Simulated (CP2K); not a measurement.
# Core excitations of formylacetaldehyde, part 2 of 2

Wanted: line positions and strengths at the O K edge of formylacetaldehyde.

CP2K 2026.2; core excitations of formylacetaldehyde by linear-response TDDFT with core-valence separation.

So far. Step 4 (GW2X correction, O K edge): Against PBEh(45%) in aug-cc-pVDZ, the leading line moves by +5.03 eV, to 531.45 eV. Step 5 (Another functional, O K edge): Against PBEh(45%) in aug-cc-pVDZ, the leading line moves by +5.55 eV, to 531.97 eV; the strength of O1's goes from 0.0467 to 0.0519. The next line of O1 over the strength cut lies 8.09 eV higher, against 7.14.

## 6. Another basis, O K edge

Level of this step: core excitations by linear-response TDDFT with core-valence separation, all-electron GAPW, PBEh(45%) (CP2K).

Changed: basis from aug-cc-pVDZ to aug-pc-1.

run.inp

```
&GLOBAL
  PROJECT mol
  RUN_TYPE ENERGY
  PRINT_LEVEL LOW
  PREFERRED_DIAG_LIBRARY SCALAPACK
&END GLOBAL
&FORCE_EVAL
  &DFT
    BASIS_SET_FILE_NAME EMSL_BASIS_SETS
    POTENTIAL_FILE_NAME POTENTIAL
    AUTO_BASIS RI_XAS MEDIUM
    CHARGE 0
    &MGRID
      CUTOFF 300
      REL_CUTOFF 50
      NGRIDS 5
    &END MGRID
    &QS
      METHOD GAPW
    &END QS
    &POISSON
      PERIODIC NONE
      PSOLVER WAVELET
    &END POISSON
    &SCF
      SCF_GUESS ATOMIC
      EPS_SCF 1.0E-07
      MAX_SCF 60
    &END SCF
    &XC
      &XC_FUNCTIONAL
        &HYB_GGA_XC_PBEH
          _BETA 0.45
        &END HYB_GGA_XC_PBEH
      &END XC_FUNCTIONAL
      &HF
        FRACTION 0.45
        &MEMORY
          MAX_MEMORY 4800
        &END MEMORY
      &END HF
    &END XC
    &XAS_TDP
      &DONOR_STATES
        DEFINE_EXCITED BY_INDEX
        ATOM_LIST 1
        STATE_TYPES 1s
        N_SEARCH 5
        LOCALIZE
      &END DONOR_STATES
      TAMM_DANCOFF T
      N_EXCITED 30
      GRID O 150 200
      &KERNEL
        RI_REGION 3
        &XC_FUNCTIONAL
          &HYB_GGA_XC_PBEH
            _BETA 0.45
          &END HYB_GGA_XC_PBEH
        &END XC_FUNCTIONAL
        &EXACT_EXCHANGE
          FRACTION 0.45
        &END EXACT_EXCHANGE
      &END KERNEL
    &END XAS_TDP
    &LOCALIZE
    &END LOCALIZE
  &END DFT
  &SUBSYS
    &CELL
      ABC 13 13 13
      PERIODIC NONE
    &END CELL
    &TOPOLOGY
      &CENTER_COORDINATES
      &END CENTER_COORDINATES
    &END TOPOLOGY
    &COORD
      O    -1.382305   -1.345571   -0.493631
      C    -1.281199   -0.179149   -0.152399
      C     0.035345    0.523398    0.104207
      C     1.247263   -0.382939    0.062775
      O     2.178522   -0.277311    0.842373
      H    -2.191042    0.453579   -0.006543
      H     0.148560    1.295427   -0.681318
      H    -0.000295    1.074642    1.056265
      H     1.245151   -1.162076   -0.731729
    &END COORD
    &KIND O
      BASIS_SET aug-pc-1
      POTENTIAL ALL
    &END KIND
    &KIND C
      BASIS_SET aug-pc-1
      POTENTIAL ALL
    &END KIND
    &KIND H
      BASIS_SET aug-pc-1
      POTENTIAL ALL
    &END KIND
  &END SUBSYS
&END FORCE_EVAL
```

The run is started by

```
$ OMP_NUM_THREADS=2 cp2k.psmp -i run.inp -o run.out
```

Numbers of over 12 decimals in the logs are rounded to 6 here.

Output:

```text
 [... SCF ...]
 Total energy:                                              -266.813278
 [...]
  # Start of calculations for donor state of type 1s for atom   1 of kind O
    The following localized MO(s) have been associated with the donor state(s)
    based on the overlap with the components of a minimal STO basis:
                                             Spin   MO index     overlap(sum)
                                                1          1          0.99526
    The next best overlap for spin 1 is 0.00000 for MO with index    1
    Mulliken population analysis retricted to the associated MO(s) yields:
                                                  Spin  MO index     charge
                                                     1         1      0.995
    Calculations done:
    First singlet XAS excitation energy (eV):                525.862932
  !===========================================================================!
  !     End of TDDFPT driven X-rays absorption spectroscopy calculations      !
  !===========================================================================!
 ENERGY| Total FORCE_EVAL ( QS ) energy [hartree]           -266.813278
```

Elapsed: 66 s, on 2 threads of Arm Neoverse V1, shared host; peak memory 1.5 GiB.

Against PBEh(45%) in aug-cc-pVDZ, the leading line moves by -0.56 eV, to 525.86 eV. The next line of O1 over the strength cut lies 7.04 eV higher, against 7.14.

```
            atom  energy (eV)  states  strength, one atom
O1 (bonded to C)       525.86       1              0.0482
                       532.90       1              0.0034
                       533.91       1              0.0027
                       534.14       1              0.0019
```

## 7. Full TDDFT, O K edge

Changed: the Tamm–Dancoff approximation dropped. The orbitals of the earlier run with this functional and basis are copied in, so most of the SCF is skipped.

run.inp

```
&GLOBAL
  PROJECT mol
  RUN_TYPE ENERGY
  PRINT_LEVEL LOW
  PREFERRED_DIAG_LIBRARY SCALAPACK
&END GLOBAL
&FORCE_EVAL
  &DFT
    BASIS_SET_FILE_NAME EMSL_BASIS_SETS
    POTENTIAL_FILE_NAME POTENTIAL
    AUTO_BASIS RI_XAS MEDIUM
    CHARGE 0
    &MGRID
      CUTOFF 300
      REL_CUTOFF 50
      NGRIDS 5
    &END MGRID
    &QS
      METHOD GAPW
    &END QS
    &POISSON
      PERIODIC NONE
      PSOLVER WAVELET
    &END POISSON
    &SCF
      SCF_GUESS RESTART
      EPS_SCF 1.0E-07
      MAX_SCF 60
    &END SCF
    &XC
      &XC_FUNCTIONAL
        &HYB_GGA_XC_PBEH
          _BETA 0.45
        &END HYB_GGA_XC_PBEH
      &END XC_FUNCTIONAL
      &HF
        FRACTION 0.45
        &MEMORY
          MAX_MEMORY 4800
        &END MEMORY
      &END HF
    &END XC
    &XAS_TDP
      &DONOR_STATES
        DEFINE_EXCITED BY_INDEX
        ATOM_LIST 1
        STATE_TYPES 1s
        N_SEARCH 5
        LOCALIZE
      &END DONOR_STATES
      TAMM_DANCOFF F
      N_EXCITED 30
      GRID O 150 200
      &KERNEL
        RI_REGION 3
        &XC_FUNCTIONAL
          &HYB_GGA_XC_PBEH
            _BETA 0.45
          &END HYB_GGA_XC_PBEH
        &END XC_FUNCTIONAL
        &EXACT_EXCHANGE
          FRACTION 0.45
        &END EXACT_EXCHANGE
      &END KERNEL
    &END XAS_TDP
    &LOCALIZE
    &END LOCALIZE
  &END DFT
  &SUBSYS
    &CELL
      ABC 13 13 13
      PERIODIC NONE
    &END CELL
    &TOPOLOGY
      &CENTER_COORDINATES
      &END CENTER_COORDINATES
    &END TOPOLOGY
    &COORD
      O    -1.382305   -1.345571   -0.493631
      C    -1.281199   -0.179149   -0.152399
      C     0.035345    0.523398    0.104207
      C     1.247263   -0.382939    0.062775
      O     2.178522   -0.277311    0.842373
      H    -2.191042    0.453579   -0.006543
      H     0.148560    1.295427   -0.681318
      H    -0.000295    1.074642    1.056265
      H     1.245151   -1.162076   -0.731729
    &END COORD
    &KIND O
      BASIS_SET aug-cc-pVDZ
      POTENTIAL ALL
    &END KIND
    &KIND C
      BASIS_SET aug-cc-pVDZ
      POTENTIAL ALL
    &END KIND
    &KIND H
      BASIS_SET aug-cc-pVDZ
      POTENTIAL ALL
    &END KIND
  &END SUBSYS
&END FORCE_EVAL
```

Output:

```text
 [... SCF ...]
 Total energy:                                              -266.888747
 [...]
  # Start of calculations for donor state of type 1s for atom   1 of kind O
    The following localized MO(s) have been associated with the donor state(s)
    based on the overlap with the components of a minimal STO basis:
                                             Spin   MO index     overlap(sum)
                                                1          1          0.99617
    The next best overlap for spin 1 is 0.00000 for MO with index    1
    Mulliken population analysis retricted to the associated MO(s) yields:
                                                  Spin  MO index     charge
                                                     1         1      0.996
    Calculations done:
    First singlet XAS excitation energy (eV):                526.417104
  !===========================================================================!
  !     End of TDDFPT driven X-rays absorption spectroscopy calculations      !
  !===========================================================================!
 ENERGY| Total FORCE_EVAL ( QS ) energy [hartree]           -266.888747
```

Run time: 15 s. Hardware: 2 threads; peak memory 1.5 GiB.

Against PBEh(45%) in aug-cc-pVDZ, the leading lines stay where they were.

## 8. The O K edge level by level

```
           level  exact exchange (%)  O1 (eV)
       PBEh(45%)                  45   526.42
       PBEh(60%)                  60   531.97
PBEh(45%) + GW2X                  45   531.45
```

Leading lines.

## 9. Outcome

| Item | Value |
| --- | --- |
| O 1s ionisation energy, PBEh(45%) + GW2X | O1 538.78 eV |
| O K edge, leading lines, PBEh(45%) + GW2X | O1 531.45 eV |

What this shows: At the O K edge the leading line of O1 moves from 526.4 eV (PBEh(45%)) to 532.0 eV (PBEh(60%)); with GW2X it lies at 531.5 eV (PBEh(45%)). Lines are vertical, at one geometry, with no vibrational structure. GW2X ionisation energies and lines can be off by 1 to 2 eV either way, and a good line position may hide errors that cancel. Atoms with the same bonds but other surroundings in this conformer are left out. These values hold no scalar relativity, about 0.4 eV for O 1s. Rydberg lines, and the discretised continuum above threshold, depend on the basis and the box.

[Banner, clock and machine lines of the logs are left out without a mark of their own.]

[Logs are printed without paths, hosts, clocks, repeated set-up lines and the standing remarks that a program may print on its own settings, such as how far it seeks lower states.]

[Hosts, paths, dates, database ids (printed as entryN), source tags and the programs' standing remarks are cut or masked in the printed files.]
